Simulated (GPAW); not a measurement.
# Work function of 2H-WSeTe monolayer at several levels, part 3 of 3

How far do functional and basis move the work function of 2H-WSeTe monolayer? Where a layer proves gapped, the work function hangs on where the smearing puts the Fermi level, and the band edges take its place.

GPAW 26.7.0; GPAW, PAW setups; layer in a repeated cell with vacuum, relaxation of atoms and in-plane cell (the session's first sound run).

So far, upper work function (eV): step 3 (the slab's potential, PBE, GPAW) 4.60; step 4 (GPAW, PAW setups) 5.01; step 5 (LDA) 4.88; step 6 (revPBE) 4.50; step 7 (RPBE) 4.50.

### 8. OptPBE vdW: xc = "optPBE-vdW"

The same geometry under optPBE-vdW, to see how far the functional moves the levels against the vacuum (the van der Waals functionals take revPBE setups).

Contents of run.py:

```python
import json
import numpy as np
from ase import Atoms
from gpaw import GPAW, PW

slab = Atoms(
    ['Te', 'W', 'Se'],
    positions=[
        [0.00000, 1.98181, 9.00000],
        [0.00000, 0.00000, 10.86944],
        [0.00000, 1.98181, 12.49548]],
    cell=[[3.43259, -0.0, 0.0], [-1.7163, 2.97272, 0.0], [0.0, 0.0, 21.4955]],
    pbc=[True, True, False])

slab.calc = GPAW(mode=PW(400), xc='optPBE-vdW', kpts={'size': (9, 9, 1), 'gamma': True},
                 occupations={'name': 'fermi-dirac', 'width': 0.05}, nbands='160%',
                 convergence={'density': 1e-05}, maxiter=200,
                 poissonsolver={'dipolelayer': 'xy'},
                 symmetry={'tolerance': 1e-3}, txt='slab.txt')
result = {}
energy = slab.get_potential_energy()
fermi = slab.calc.get_fermi_level()
v = slab.calc.get_electrostatic_potential().mean((0, 1)) - fermi
n = slab.calc.get_pseudo_density().mean((0, 1))
L = slab.cell[2, 2]
z = np.arange(len(v)) * L / len(v)
low, high = slab.positions[:, 2].min(), slab.positions[:, 2].max()
below, above = np.interp([low - 6.8, high + 6.8], z, v)
slopes = [np.interp(x, z, np.gradient(v, z)) for x in (low - 6.8, high + 6.8)]
eps = np.array([[slab.calc.get_eigenvalues(k, s) for k in range(len(slab.calc.get_ibz_k_points()))]
                for s in range(slab.calc.get_number_of_spins())]) - fermi
top, bottom = eps[eps < 0].max(), eps[eps > 0].min()
dipole = slab.get_dipole_moment()[2]
print(f'energy {energy:.4f} eV, Fermi level {fermi:.4f} eV, dipole {dipole:.5f} e A')
print(f'potential 6.8 A off the faces, from the Fermi level: lower {below:.4f} eV, upper {above:.4f} eV')
print(f'slope of the potential there: lower {slopes[0]:.5f}, upper {slopes[1]:.5f} eV/A')
print(f'nearest levels on the mesh: {top:.4f} and {bottom:.4f} eV')
print('magnetic moment', round(slab.get_magnetic_moment(), 3))
result.update(energy=energy, fermi=fermi, dipole=dipole, below=below, above=above, slopes=slopes, edges=[top, bottom],
              z=z.tolist(), v=v.tolist(), n=n.tolist(), positions=slab.positions.tolist(),
              forces=slab.get_forces(apply_constraint=False).tolist(), moments=slab.get_magnetic_moments().tolist())
json.dump(result, open('result.json', 'w'))
```

Launch:

```bash
$ OMP_NUM_THREADS=1 OPENBLAS_NUM_THREADS=1 python run.py
```

Elapsed: 30 s, on 1 thread of Arm Neoverse V1, shared host; peak memory 0.33 GiB.

This step gave:

```
dipole along the normal                    : -0.04005 e·Å
levels nearest the Fermi level on the mesh : -0.6777, 0.6801 eV from the Fermi level
upper work function                        : 4.847 eV
lower work function                        : 4.141 eV
upper ionisation energy                    : 5.525 eV
```

Electrostatic potential energy of an electron (without an applied field's), less the Fermi level, planar mean against z:

```
z (Å)  electrostatic potential energy of an electron (without an applied field's), less the Fermi level, planar mean (eV)
  0.0                                                                                                                4.49
  0.5                                                                                                                4.14
  1.0                                                                                                                4.14
  1.5                                                                                                                4.14
  2.0                                                                                                                4.14
  2.5                                                                                                                4.14
  3.0                                                                                                                4.14
  3.5                                                                                                                4.14
  4.0                                                                                                                4.14
  4.5                                                                                                                4.14
  5.0                                                                                                                4.14
  5.5                                                                                                                4.14
  6.0                                                                                                                4.12
  6.5                                                                                                                4.06
  7.0                                                                                                                3.84
  7.5                                                                                                                3.01
  8.0                                                                                                              -0.207
  8.5                                                                                                               -10.7
  9.0                                                                                                               -22.8
  9.5                                                                                                               -11.5
 10.0                                                                                                               -5.26
 10.5                                                                                                               -14.2
 11.0                                                                                                               -19.3
 11.5                                                                                                               -8.25
 12.0                                                                                                               -8.53
 12.5                                                                                                               -19.0
 13.0                                                                                                               -5.69
 13.5                                                                                                                2.21
 14.0                                                                                                                4.22
 14.5                                                                                                                4.69
 15.0                                                                                                                4.81
 15.5                                                                                                                4.84
 16.0                                                                                                                4.84
 16.5                                                                                                                4.85
 17.0                                                                                                                4.85
 17.5                                                                                                                4.85
 18.0                                                                                                                4.85
 18.5                                                                                                                4.85
 19.0                                                                                                                4.85
 19.5                                                                                                                4.85
 20.0                                                                                                                4.85
 20.5                                                                                                                4.85
 21.0                                                                                                                4.85
```

The highest filled level lies 0.678 eV under the Fermi level, so the ionisation energy from the upper face is 4.847 + 0.678 = 5.525 eV, against 5.281 eV in the base run.

### 9. Real-space grid: mode = "fd"

A real-space grid is a second complete basis, so it checks the plane-wave result.

Changes to run.py since step 8:

```diff
@@ -3,3 +3,3 @@
 from ase import Atoms
-from gpaw import GPAW, PW
+from gpaw import GPAW
 
@@ -14,3 +14,3 @@
 
-slab.calc = GPAW(mode=PW(400), xc='optPBE-vdW', kpts={'size': (9, 9, 1), 'gamma': True},
+slab.calc = GPAW(mode='fd', h=0.18, xc='PBE', kpts={'size': (9, 9, 1), 'gamma': True},
                  occupations={'name': 'fermi-dirac', 'width': 0.05}, nbands='160%',
```

Wall time 62 s (1 thread); peak memory 0.39 GiB.

This step gave:

```yaml
dipole_along_the_normal: -0.03828 e·Å
levels_nearest_the_fermi_level_on_the_mesh: -0.6782, 0.6807 eV from the Fermi level
upper_work_function: 4.604 eV
lower_work_function: 3.926 eV
upper_ionisation_energy: 5.282 eV
```

The highest filled level lies 0.678 eV under the Fermi level, so the ionisation energy from the upper face is 4.604 + 0.678 = 5.282 eV, against 5.281 eV in the base run.

### 10. Atomic orbitals: mode = "lcao"

Atom-centred orbitals end a few angstrom from the surface, which tests how much the density's tail matters.

Changes to run.py since step 9:

```diff
@@ -14,4 +14,4 @@
 
-slab.calc = GPAW(mode='fd', h=0.18, xc='PBE', kpts={'size': (9, 9, 1), 'gamma': True},
-                 occupations={'name': 'fermi-dirac', 'width': 0.05}, nbands='160%',
+slab.calc = GPAW(mode='lcao', basis='dzp', h=0.18, xc='PBE', kpts={'size': (9, 9, 1), 'gamma': True},
+                 occupations={'name': 'fermi-dirac', 'width': 0.05}, nbands='120%',
                  convergence={'density': 1e-05}, maxiter=200,
```

It took 49 s on 1 thread; peak memory 0.27 GiB.

Numbers from this step:

* dipole along the normal: -0.04416 e·Å
* levels nearest the Fermi level on the mesh: -0.6762, 0.6762 eV from the Fermi level
* upper work function: 4.529 eV
* lower work function: 3.746 eV
* upper ionisation energy: 5.205 eV

The highest filled level lies 0.676 eV under the Fermi level, so the ionisation energy from the upper face is 4.529 + 0.676 = 5.205 eV, against 5.281 eV in the base run.

### 11. All levels side by side

Times are for 1 thread of Arm Neoverse V1, shared host. The series side by side:

```
no.         run  upper ionisation energy (eV)  time  memory (GiB)
  1          pw                         5.281  20 s          0.19
  2     vdW DF2                         5.662  29 s          0.32
  3         LDA                         5.553  19 s          0.19
  4      revPBE                         5.177  21 s          0.19
  5        RPBE                         5.177  21 s          0.19
  6  optPBE vdW                         5.525  30 s          0.33
  7          fd                         5.282  62 s          0.39
  8        lcao                         5.205  49 s          0.27
```

### 12. Side by side

Results and costs are gathered.

This step: comparison of work functions, dipole and cost (GPAW 26.7.0).

Ladder, by row:

```
      step  code  work function, upper (eV)  work function, lower (eV)  dipole (e Å)  wall time (s)  peak memory (GiB)  threads
        pw  GPAW                      4.603                      3.923      -0.03858          20.02               0.19        1
   vdW-DF2  GPAW                       5.01                      4.277      -0.04157           28.7               0.32        1
       LDA  GPAW                      4.882                      4.213      -0.03796          19.08               0.19        1
    revPBE  GPAW                      4.498                      3.814      -0.03876           20.8               0.19        1
      RPBE  GPAW                      4.498                      3.808      -0.03915          20.73               0.19        1
optPBE-vdW  GPAW                      4.847                      4.141      -0.04005           30.1               0.33        1
        fd  GPAW                      4.604                      3.926      -0.03828          61.94               0.39        1
      lcao  GPAW                      4.529                      3.746      -0.04416          48.82               0.27        1
```

### 13. Summary of results

```
work function, upper and lower face (Fermi level placed in the gap by the smearing) : 4.603 and 3.923 eV
ionisation energy from the upper face (highest filled level on the mesh)            : 5.28 eV
electron affinity from the upper face (lowest empty Kohn-Sham level on the mesh)    : 3.92 eV
dipole along the normal                                                             : -0.0386 e Å
```

In words: With plane waves and PBE the ionisation energy from the upper face is 5.28 eV and the Kohn-Sham electron affinity 3.92 eV. The two faces differ by 0.68 eV, the step that the slab's dipole makes (e p/(ε0 A) gives 0.68 eV), so the dipole layer is needed. The levels nearest the Fermi level on the mesh lie 1.36 eV apart, so the slab is gapped there: the smearing puts the Fermi level inside the gap, and from either face the ionisation energy is the work function plus 0.68 eV. Both are Kohn-Sham levels on the mesh, and semilocal gaps are too small, so the affinity tends to come out too large and the ionisation energy too small. Work functions of a gapped slab move with the place of the Fermi level in the gap; over the runs without a planted fault the highest filled level on the mesh lies 5.18 (revPBE) to 5.66 eV (vdW-DF2) under the upper vacuum level. With elements this heavy, spin-orbit coupling can move band edges by tenths of an eV. The relaxation of atoms and cell ran in a fully periodic cell without the dipole layer, so the atoms of this polar layer felt a small spurious field. The layer's cell and atoms come from the relaxation; spin-orbit coupling and temperature are left out.

[Logs are printed without paths, hosts, clocks, repeated set-up lines and the standing remarks that a program may print on its own settings, such as how far it seeks lower states.]

[Hosts, paths, dates, database ids (printed as entryN), source tags and the programs' standing remarks are cut or masked in the printed files.]
